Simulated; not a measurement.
**Scatterers in a linear Tc chain**

Which defect blocks the current most, and in which spin?

Method: DFT PBE, plane waves, PAW; relaxation of a chain's period, in the first sound run; inputs show where later runs differ.

Most raw output is cut from this account.

### 1. Set-up

The cell holds 1 atom: 1 Tc. Cell: a = 7.500 Å, b = 7.500 Å, c = 2.734 Å, α = 90.0°, β = 90.0°, γ = 90.0°. Vacuum lies along a and b. The structure's axis is c.

### 2. The relaxed wire

Band widths follow the bond lengths, so the chain is relaxed first. The atoms and the third cell vector are free; the box across stays fixed as vacuum. Moments are seeded so that a magnetic state can form if it lies lower. A Fermi-Dirac smearing is set since the result may be a metal. The pressure printed is a third of the stress's trace over the whole box, vacuum included; only the stress along the axis is relaxed.

File input.yaml:

```yaml
crystal:
  lattice:
    - [7.5, 0.0, 0.0]
    - [0.0, 7.5, 0.0]
    - [0.0, 0.0, 2.7342]
  atoms:
    - { symbol: Tc, position: [0.5, 0.5, 0.0], spin: 2.0 }
magnetization:
  spin_polarized: true
kpoints:
  mp_grid: { grid: [1, 1, 30] }
scf:
  occupations: { method: fermi_dirac, width: 0.05 }
hamiltonian:
  xc: pbe
relax:
  cell: { fix: [a, b, alpha, beta, gamma] }
  max_steps: 60
```

Run with:

```sh
$ dft run input.yaml --threads 4 --pin off --max-ram 8192MiB --backend cpu --events-out ev --progress --plain --runs-dir out
```

Elapsed: 12 s, on 4 threads of Arm Neoverse V2, shared host; peak memory 0.46 GiB.

Relaxation path:

```tsv
step	energy less that of the first step (eV)	largest force component (eV/Å)	pressure (GPa)	volume (Å³)
1	0.0000	0.0000	-1.38	153.80
2	-0.1871	0.0000	-1.55	146.30
3	-0.4016	0.0000	-1.65	138.80
4	-0.5889	0.0000	-1.09	131.31
5	-0.7759	0.0000	-0.80	123.81
6	-0.6607	0.0000	2.43	116.45
7	-0.7866	0.0000	-0.29	122.35
8	-0.7870	0.0000	-0.15	121.98
9*	-0.7866	0.0000	-0.15	121.98
```

Relaxation steps marked * repeat the geometry before them on a plane-wave basis chosen anew for their cell, so energy and pressure can jump there. Relaxation step 6 was tried and not accepted.

```tsv
cell as run	before	after	change
c (Å)	2.734	2.169	-20.7 %
```

The relaxed structure:

```cif
data_structure
_symmetry_space_group_name_H-M 'P 1'
_symmetry_Int_Tables_number 1
_cell_length_a 7.5000
_cell_length_b 7.5000
_cell_length_c 2.1686
_cell_angle_alpha 90.000
_cell_angle_beta 90.000
_cell_angle_gamma 90.000
_cell_volume 121.98
loop_
_atom_site_label
_atom_site_type_symbol
_atom_site_fract_x
_atom_site_fract_y
_atom_site_fract_z
_atom_site_occupancy
Tc1 Tc 0.50000 0.50000 0.00000 1
```

Numbers from this step:

```yaml
energy_at_zero_smearing: -5393.7620 eV
cell_length_along_the_wire: 2.169 Å
```

The cell's length comes to 2.169 Å with no moment. That is -21 % against the start, more than a small adjustment.

The cell shrank by 20.7 % in its periodic edges.

### 3. The wire at its relaxed period

This step: DFT PBE, plane waves, PAW; channels and complex bands of a perfect chain.

At the relaxed period the Bloch states of the perfect chain are found at each energy: those that move forward count the open channels, and those that decay describe how a disturbance dies away inside the wire itself. An energy step of 0.035 eV is under the 0.039 eV that the program asks for its thermal average at 300 K.

File input.yaml:

```yaml
crystal:
  lattice:
    - [7.5, 0.0, 0.0]
    - [0.0, 7.5, 0.0]
    - [0.0, 0.0, 2.1685796437]
  atoms:
    - { symbol: Tc, position: [0.5, 0.5, 0.0] }
kpoints:
  mp_grid: { grid: [1, 1, 37] }
scf:
  occupations: { method: fermi_dirac, width: 0.05 }
hamiltonian:
  xc: pbe
output:
  transmission:
    e_range: [-2, 2]
    de: 0.035
    kmesh: [1, 1]
    reduced_basis: true
    leads: [[0, 0]]
```

The job ended after 7.5 s (4 threads; peak memory 0.45 GiB).

This step gave:

| Item | Value |
| --- | --- |
| energy at zero smearing | -5393.7593 eV |
| channels at the energy nearest the Fermi level, one spin | 6 |
| conductance of the lead as this run defines it | 6.000 G₀ |
| band gap | 0 eV |

Open channels of the lead, one spin against energy, zero at the Fermi level:

energy (eV), open channels of the lead, one spin and a bar from the least value:
```
   -2.000       3.00 
   -1.895       3.00 
   -1.790       3.00 
   -1.685       3.00 
   -1.615       3.00 
   -1.510       3.00 
   -1.405       4.00 ##########
   -1.300       6.00 ##############################
   -1.195       6.00 ##############################
   -1.090       6.00 ##############################
   -0.985       6.00 ##############################
   -0.915       6.00 ##############################
   -0.810       6.00 ##############################
   -0.705       6.00 ##############################
   -0.600       6.00 ##############################
   -0.495       6.00 ##############################
   -0.390       6.00 ##############################
   -0.285       6.00 ##############################
   -0.215       6.00 ##############################
   -0.110       6.00 ##############################
   -0.005       6.00 ##############################
    0.100       6.00 ##############################
    0.205       6.00 ##############################
    0.310       6.00 ##############################
    0.415       6.00 ##############################
    0.485       6.00 ##############################
    0.590       6.00 ##############################
    0.695       6.00 ##############################
    0.800       6.00 ##############################
    0.905       4.00 ##########
    1.010       4.00 ##########
    1.115       4.00 ##########
    1.185       4.00 ##########
    1.290       4.00 ##########
    1.395       4.00 ##########
    1.500       4.00 ##########
    1.605       4.00 ##########
    1.710       4.00 ##########
    1.815       4.00 ##########
    1.885       4.00 ##########
```

The slowest values at each energy, most degenerate partners merged, listed up to 1.5 1/Å. Im kz of the slowest decaying states against energy, zero at the Fermi level:

```tsv
energy (eV)	decay 1 (Å⁻¹)	decay 2 (Å⁻¹)	decay 3 (Å⁻¹)	decay 4 (Å⁻¹)
-2.000	0.384	0.536	0.542	1.24
-1.790	0.297	0.441	0.449	1.21
-1.615	0.199	0.340	0.350	1.20
-1.405	0.134	0.156	1.17	1.26
-1.195	1.15	1.24	1.37	-
-0.985	1.12	1.21	1.35	-
-0.810	1.10	1.19	1.33	1.50
-0.600	1.08	1.17	1.31	1.48
-0.390	1.05	1.15	1.29	1.46
-0.215	1.03	1.13	1.27	1.45
-0.005	0.999	1.10	1.25	1.43
0.205	0.971	1.07	1.22	1.41
0.415	0.941	1.05	1.20	1.39
0.590	0.916	1.03	1.18	1.37
0.800	0.884	0.998	1.16	1.35
1.010	0.250	0.250	0.852	0.969
1.185	0.333	0.333	0.823	0.945
1.395	0.405	0.405	0.788	0.915
1.605	0.461	0.462	0.751	0.884
1.815	0.508	0.508	0.712	0.851
```

By hand: the program gives 8.2646 × 10^14 S/m² over the cell's cross-section of 56.25 Å² = 5.625 × 10^-19 m², so one cell conducts 4.649 × 10^-4 S. Divided by G0 = 2e²/h = 7.748 × 10^-5 S this is 6.00 G0, a resistance of 2.15 kΩ.

At the computed energy nearest the Fermi level there are 6 channels a spin, and the thermal average gives 6.00 G₀.

### 4. Relaxing the junction, 14 atoms, spin collinear, defect CO placed at the side, top site

This step: DFT PBE, plane waves, PAW; relaxation of a junction in a chain, ends held.

System of this step: linear Tc chain, CO placed at the side, top site. The cell holds 14 atoms: 12 Tc, 1 C and 1 O. Cell: a = 7.500 Å, b = 7.500 Å, c = 26.023 Å, α = 90.0°, β = 90.0°, γ = 90.0°. Regions: held atoms, 7 atoms (7 Tc); free atoms, 7 atoms (5 Tc, 1 C and 1 O). Vacuum lies along a and b. The structure's axis is c.

7 atoms at the defect are free to relax, while 7 stay where the perfect chain has them, so that the ends still repeat as a lead.

File input.yaml:

```yaml
crystal:
  lattice:
    - [7.5, 0.0, 0.0]
    - [0.0, 7.5, 0.0]
    - [0.0, 0.0, 26.0229557244]
  atoms:
    - { symbol: Tc, position: [0.5, 0.5, 0.0] }
    - { symbol: Tc, position: [0.5, 0.5, 0.083333333] }
    - { symbol: Tc, position: [0.5, 0.5, 0.166666667] }
    - { symbol: Tc, position: [0.5, 0.5, 0.25] }
    - { symbol: Tc, position: [0.5, 0.5, 0.333333333] }
    - { symbol: Tc, position: [0.5, 0.5, 0.416666667] }
    - { symbol: Tc, position: [0.5, 0.5, 0.5] }
    - { symbol: Tc, position: [0.5, 0.5, 0.583333333] }
    - { symbol: Tc, position: [0.5, 0.5, 0.666666667] }
    - { symbol: Tc, position: [0.5, 0.5, 0.75] }
    - { symbol: Tc, position: [0.5, 0.5, 0.833333333] }
    - { symbol: Tc, position: [0.5, 0.5, 0.916666667] }
    - { symbol: C, position: [0.5, 0.788413333, 0.5] }
    - { symbol: O, position: [0.5, 0.941746667, 0.5], spin: 0.3 }
magnetization:
  spin_polarized: true
kpoints:
  mp_grid: { grid: [1, 1, 3] }
scf:
  occupations: { method: fermi_dirac, width: 0.05 }
hamiltonian:
  xc: pbe
relax:
  constraints: [{ sites: [0, 1, 2, 3, 9, 10, 11] }]
  f_tol: 0.03
  max_steps: 40
```

It took 15 min on 4 threads; peak memory 4 GiB; 45 min of CPU time.

Step by step (22 of 23):

```tsv
step	energy less that of the first step (eV)	largest force component (eV/Å)
1	0.0000	3.3254
2	-0.7073	1.8513
3	-0.7508	0.2086
4	-0.7586	0.1488
5	-0.8488	0.9685
6	-1.0500	0.6444
7	-1.2753	0.5837
8	-1.5326	0.4395
9	-1.7779	0.7327
10	-1.9999	0.9274
11	-2.2660	0.8921
13	-2.6201	0.7092
14	-2.7399	0.3969
15	-2.8513	0.5395
16	-2.9118	1.0718
17	-2.9523	0.4460
18	-2.9962	0.1863
19	-3.0219	0.0592
20	-3.0301	0.3788
21	-3.0345	0.2054
22	-3.0349	0.0131
23	-3.0349	0.0098
```

Forces are held to the 4 operations that the run works with; a distortion that breaks them can't arise in this run.

The atoms that moved most (Å):

```tsv
atom	dx	dy	dz	length
Tc9	0.000	-0.742	-0.470	0.878
Tc5	0.000	-0.742	0.470	0.878
Tc6	0.000	0.659	-0.255	0.707
Tc8	0.000	0.659	0.255	0.707
C13	0.000	-0.452	0.000	0.452
O14	0.000	-0.404	0.000	0.404
Tc7	0.000	-0.104	0.000	0.104
```

The relaxed structure:

```cif
data_structure
_symmetry_space_group_name_H-M 'P 1'
_symmetry_Int_Tables_number 1
_cell_length_a 7.5000
_cell_length_b 7.5000
_cell_length_c 26.0230
_cell_angle_alpha 90.000
_cell_angle_beta 90.000
_cell_angle_gamma 90.000
_cell_volume 1463.79
loop_
_atom_site_label
_atom_site_type_symbol
_atom_site_fract_x
_atom_site_fract_y
_atom_site_fract_z
_atom_site_occupancy
Tc1 Tc 0.50000 0.50000 0.00000 1
Tc2 Tc 0.50000 0.50000 0.08333 1
Tc3 Tc 0.50000 0.50000 0.16667 1
Tc4 Tc 0.50000 0.50000 0.25000 1
Tc5 Tc 0.50000 0.40110 0.35141 1
Tc6 Tc 0.50000 0.58787 0.40688 1
Tc7 Tc 0.50000 0.48607 0.50000 1
Tc8 Tc 0.50000 0.58787 0.59312 1
Tc9 Tc 0.50000 0.40110 0.64859 1
Tc10 Tc 0.50000 0.50000 0.75000 1
Tc11 Tc 0.50000 0.50000 0.83333 1
Tc12 Tc 0.50000 0.50000 0.91667 1
C13 C 0.50000 0.72821 0.50000 1
O14 O 0.50000 0.88794 0.50000 1
```

Numbers from this step:

- energy at zero smearing: -65546.8573 eV
- total moment: -2.634 μB
- absolute moment: 12.38 μB

Site moment by atom:

```tsv
atom	site moment (μB)
Tc1	-1.14
Tc2	0.69
Tc3	0.38
Tc4	-1.47
Tc5	0.20
Tc6	-0.17
Tc7	0.25
Tc8	-0.17
Tc9	0.20
Tc10	-1.47
Tc11	0.38
Tc12	0.69
C13	-0.01
O14	-0.01
```

The largest force component on a free atom ends at 0.010 eV/Å, under the limit of 0.03. C ends nearest to O at 1.20 Å, Tc at 1.82 Å, Tc at 2.64 Å and Tc at 2.64 Å. 4 atoms of the wire itself, hydrogen apart, moved by over 0.45 Å, up to 0.88 Å.

### 5. The open system, 14 atoms

This step: DFT PBE, plane waves, PAW; transmission of a junction in a chain.

The cell is now read as a scatterer between two semi-infinite leads, named by two sites one period apart. The scattering states in its self-consistent potential are matched to the leads' states at each energy. One point across is taken, as for a wire in vacuum.

File input.yaml:

```yaml
crystal:
  lattice:
    - [7.5, 0.0, 0.0]
    - [0.0, 7.5, 0.0]
    - [0.0, 0.0, 26.0229557244]
  atoms:
    - { symbol: Tc, position: [0.5, 0.5, 0.0] }
    - { symbol: Tc, position: [0.5, 0.5, 0.083333333] }
    - { symbol: Tc, position: [0.5, 0.5, 0.166666667] }
    - { symbol: Tc, position: [0.5, 0.5, 0.25] }
    - { symbol: Tc, position: [0.5, 0.4010962914, 0.3514122113], spin: 0.2 }
    - { symbol: Tc, position: [0.5, 0.5878731582, 0.4068846026], spin: -0.17 }
    - { symbol: Tc, position: [0.5, 0.4860691398, 0.5], spin: 0.25 }
    - { symbol: Tc, position: [0.5, 0.5878731582, 0.5931153974], spin: -0.17 }
    - { symbol: Tc, position: [0.5, 0.4010962914, 0.6485877887], spin: 0.2 }
    - { symbol: Tc, position: [0.5, 0.5, 0.75] }
    - { symbol: Tc, position: [0.5, 0.5, 0.833333333] }
    - { symbol: Tc, position: [0.5, 0.5, 0.916666667] }
    - { symbol: C, position: [0.5, 0.7282059743, 0.5] }
    - { symbol: O, position: [0.5, 0.88793782, 0.5] }
magnetization:
  spin_polarized: true
kpoints:
  mp_grid: { grid: [1, 1, 5] }
scf:
  occupations: { method: fermi_dirac, width: 0.05 }
hamiltonian:
  xc: pbe
output:
  transmission:
    e_range: [-2, 2]
    de: 0.035
    kmesh: [1, 1]
    reduced_basis: true
    leads: [[11, 0]]
  dos: { projected: true, e_range: [-4, 3] }
  write_potential: true
  write_density: true
  volumetric_format: npy
  elf: true
```

Run time: 9.1 min. Hardware: 4 threads; peak memory 5.3 GiB.

The run ended with an error after its SCF cycle had converged; no result of it is taken.

The program's message: “Error: transmission: the sites of the lead [11, 0] differ in their species, or no multiple of their step up to half the cell repeats the moments and Hubbard potentials there. The run can end with othe …”

### 6. Relaxing the junction, 12 atoms, spin none, defect one Tc replaced by Ba

This step: DFT PBE, plane waves, PAW; relaxation of a junction in a chain, ends held.

System of this step: linear Tc chain, one Tc replaced by Ba. The cell holds 12 atoms: 11 Tc and 1 Ba. Cell: a = 7.500 Å, b = 7.500 Å, c = 27.247 Å, α = 90.0°, β = 90.0°, γ = 90.0°. Regions: held atoms, 7 atoms (7 Tc); free atoms, 5 atoms (4 Tc and 1 Ba). Vacuum lies along a and b. The structure's axis is c.

5 atoms at the defect are free to relax, while 7 stay where the perfect chain has them, so that the ends still repeat as a lead.

File input.yaml:

```yaml
crystal:
  lattice:
    - [7.5, 0.0, 0.0]
    - [0.0, 7.5, 0.0]
    - [0.0, 0.0, 27.2469557244]
  atoms:
    - { symbol: Tc, position: [0.5, 0.5, 0.0] }
    - { symbol: Tc, position: [0.5, 0.5, 0.079589796] }
    - { symbol: Tc, position: [0.5, 0.5, 0.159179592] }
    - { symbol: Tc, position: [0.5, 0.5, 0.238769388] }
    - { symbol: Tc, position: [0.5, 0.5, 0.318359183] }
    - { symbol: Tc, position: [0.5, 0.5, 0.397948979] }
    - { symbol: Ba, position: [0.5, 0.5, 0.5] }
    - { symbol: Tc, position: [0.5, 0.5, 0.602051021] }
    - { symbol: Tc, position: [0.5, 0.5, 0.681640817] }
    - { symbol: Tc, position: [0.5, 0.5, 0.761230612] }
    - { symbol: Tc, position: [0.5, 0.5, 0.840820408] }
    - { symbol: Tc, position: [0.5, 0.5, 0.920410204] }
kpoints:
  mp_grid: { grid: [1, 1, 3] }
scf:
  occupations: { method: fermi_dirac, width: 0.05 }
hamiltonian:
  xc: pbe
relax:
  constraints: [{ sites: [0, 1, 2, 3, 9, 10, 11] }]
  f_tol: 0.03
  max_steps: 40
```

Elapsed: 36 s, on 4 threads; peak memory 2.6 GiB; 2.3 min of CPU time.

The steps of the relaxation:

```tsv
step	energy less that of the first step (eV)	largest force component (eV/Å)
1	0.0000	2.0902
2	-0.2809	0.9589
3	-0.3008	0.5775
4	-0.3161	0.3883
5	-0.3220	0.0043
6	-0.3220	0.0055
```

Forces are held to the 16 operations that the run works with; a distortion that breaks them can't arise in this run.

The atoms that moved most (Å):

```tsv
atom	dx	dy	dz	length
Tc8	0.000	0.000	0.111	0.111
Tc6	0.000	0.000	-0.111	0.111
Tc5	0.000	0.000	0.026	0.026
Tc9	0.000	0.000	-0.026	0.026
```

Numbers from this step:

- energy at zero smearing: -65279.9275 eV

The largest force component on a free atom ends at 0.006 eV/Å, under the limit of 0.03. Ba ends nearest to Tc at 2.89 Å and Tc at 2.89 Å.

### 7. The open system, 12 atoms

This step: DFT PBE, plane waves, PAW; transmission of a junction in a chain.

The transmission is computed for this geometry, without spin, unlike the transmission run before.

File input.yaml:

```yaml
crystal:
  lattice:
    - [7.5, 0.0, 0.0]
    - [0.0, 7.5, 0.0]
    - [0.0, 0.0, 27.2469557244]
  atoms:
    - { symbol: Tc, position: [0.5, 0.5, 0.0] }
    - { symbol: Tc, position: [0.5, 0.5, 0.079589796] }
    - { symbol: Tc, position: [0.5, 0.5, 0.159179592] }
    - { symbol: Tc, position: [0.5, 0.5, 0.238769388] }
    - { symbol: Tc, position: [0.5, 0.5, 0.3193068889] }
    - { symbol: Tc, position: [0.5, 0.5, 0.3938738923] }
    - { symbol: Ba, position: [0.5, 0.5, 0.5] }
    - { symbol: Tc, position: [0.5, 0.5, 0.6061261077] }
    - { symbol: Tc, position: [0.5, 0.5, 0.6806931111] }
    - { symbol: Tc, position: [0.5, 0.5, 0.761230612] }
    - { symbol: Tc, position: [0.5, 0.5, 0.840820408] }
    - { symbol: Tc, position: [0.5, 0.5, 0.920410204] }
kpoints:
  mp_grid: { grid: [1, 1, 5] }
scf:
  occupations: { method: fermi_dirac, width: 0.05 }
hamiltonian:
  xc: pbe
output:
  transmission:
    e_range: [-2, 2]
    de: 0.035
    kmesh: [1, 1]
    reduced_basis: true
    leads: [[11, 0]]
  dos: { projected: true, e_range: [-4, 3] }
  write_potential: true
  write_density: true
  volumetric_format: npy
```

The job ended after 65 s (4 threads; peak memory 3.5 GiB).

Numbers from this step:

```
energy at zero smearing                                      : -65279.9316 eV
transmission at the energy nearest the Fermi level, one spin : 1.852
step of the lead's Hamiltonian                               : 14.8 meV
conductance of the junction                                  : 1.859 G₀
```

The transmission, one spin by energy, zero at the Fermi level:

```tsv
energy (eV)	transmission, one spin
-2.000	0.0557
-1.895	0.0525
-1.790	0.0476
-1.685	0.0395
-1.615	0.0319
-1.510	1.04
-1.405	0.990
-1.300	0.977
-1.195	0.986
-1.090	1.01
-0.985	1.04
-0.915	1.06
-0.810	1.10
-0.705	1.15
-0.600	1.21
-0.495	1.28
-0.390	1.36
-0.285	1.47
-0.215	1.55
-0.110	1.69
-0.005	1.85
0.100	2.02
0.205	2.18
0.310	2.36
0.415	2.56
0.485	2.71
0.590	2.93
0.695	3.14
0.800	3.35
0.905	3.55
1.010	3.71
1.115	3.81
1.185	3.84
1.220	3.84
1.290	3.83
1.395	3.79
1.500	3.72
1.605	3.65
1.710	3.58
1.815	3.51
1.885	3.45
```

Table of open channels of the lead, one spin by energy, zero at the Fermi level:

```tsv
energy (eV)	open channels of the lead, one spin
-2.00	3
-1.90	3
-1.79	3
-1.69	3
-1.58	3
-1.48	4
-1.37	6
-1.23	6
-1.12	6
-1.02	6
-0.92	6
-0.81	6
-0.70	6
-0.60	6
-0.49	6
-0.39	6
-0.28	6
-0.18	6
-0.07	6
-0.01	6
0.07	6
0.17	6
0.28	6
0.38	6
0.48	6
0.59	6
0.69	6
0.80	4
0.91	4
1.01	4
1.11	4
1.22	4
1.36	4
1.47	4
1.57	4
1.68	4
1.78	4
1.89	4
1.99	4
```

[end of part 1 of 2]

[Logs are printed without paths, hosts, clocks, repeated set-up lines and the standing remarks that a program may print on its own settings, such as how far it seeks lower states.]

[Hosts, paths, dates, database ids (printed as entryN), source tags and the programs' standing remarks are cut or masked in the printed files.]
